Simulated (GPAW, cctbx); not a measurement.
# What do these deviations say about the bonding?

MgFe2Te4, I-42m (no. 121), a = 5.8587 Å, b = 5.8587 Å, c = 12.4657 Å, α = 90.00°, β = 90.00°, γ = 90.00°.

| atom | mult. | x | y | z |
| --- | --- | --- | --- | --- |
| Te1 | 8 | 0.7786 | 0.2214 | 0.3707 |
| Fe1 | 4 | 0 | 1/2 | 1/4 |
| Mg1 | 2 | 0 | 0 | 0 |

The start was made by putting kin elements into a known structure type; the compound need not exist, or be stable, in this form.

Absolute values of the static structure factors of the conventional cell from DFT (PBE, GPAW) against free spherical atoms, in electrons:

| hkl | d (Å) | free atoms | crystal |
| --- | --- | --- | --- |
| 002 | 6.233 | 97.20 | 97.85 |
| 101 | 5.302 | 26.55 | 26.72 |
| 110 | 4.143 | 59.56 | 60.17 |
| 112 | 3.450 | 365.54 | 366.32 |
| 103 | 3.389 | 68.29 | 68.17 |
| 004 | 3.116 | 247.07 | 247.05 |
| 200 | 2.929 | 223.33 | 223.27 |
| 202 | 2.651 | 46.54 | 46.99 |
| 211 | 2.564 | 101.47 | 101.28 |
| 114 | 2.490 | 80.82 | 81.02 |

**Question.** Which way does charge move, and which reflections show it best?

Project each element's phase sum on the total phase. |F| rises if density moves to atoms that scatter in phase and falls if it moves to atoms that scatter against it; the rule is for low angles, since changes of shape take over beyond. Where all elements are in phase the terms compete, and the compactness of the donor's and the acceptor's density matters too.

| hkl | Te in phase | Fe in phase | Mg in phase | change (e) | (%) |
| --- | --- | --- | --- | --- | --- |
| 002 | +0.4 | +4.0 | -2.0 | +0.66 | +0.7 |
| 101 | +1.0 | 0.0 | -2.0 | +0.17 | +0.7 |
| 110 | -0.3 | +4.0 | -2.0 | +0.61 | +1.0 |
| 112 | +7.4 | +1.2 | +0.6 | +0.78 | +0.2 |
| 103 | +1.1 | 0.0 | +2.0 | -0.12 | -0.2 |
| 004 | +8.0 | -4.0 | -2.0 | -0.02 | 0.0 |
| 200 | +7.5 | -4.0 | -2.0 | -0.06 | 0.0 |
| 202 | -0.4 | +4.0 | -2.0 | +0.45 | +1.0 |

Low-angle reflections that set elements apart and change by more than 0.05 e: 002, 101, 110, 103, 200 and 202 (004 hardly moves and tells little). The signs fit a gain of density on Te and Fe and a loss on Mg, apart from 200. The best witness is 110, +1.0 %, where Te enters with -0.3. The real-space density agrees: Voronoi charges Te -0.05, Fe -0.04, Mg +0.27 e. The shortest bond, Te–Fe, has Δρ = +0.09 e/Å³ at its midpoint, a covalent bond charge. Limits: a ferromagnetic start is the only order tried, and the real ground state may be antiferromagnetic or insulating.

What the underlying runs cost (MgFe2Te4), on shared hosts:

| program | run | level | atoms | k-mesh | cutoff | hardware | wall time |
| --- | --- | --- | --- | --- | --- | --- | --- |
| GPAW | relaxation | PBE, spin-polarised | 7 | 4×4×4 | 570 eV | 4 MPI ranks of Arm Neoverse V2 | 7.6 min |
| GPAW | SCF and density | PBE, spin-polarised | 7 | 5×5×5 | 450 eV | 4 MPI ranks of Arm Neoverse V2 | 65 s |
| cctbx | structure factors | – | – | – | – | 1 thread of Arm Neoverse V2 | 0.28 s |

Each time is that of one step. Some steps read the files of earlier runs, which need not all be listed here.
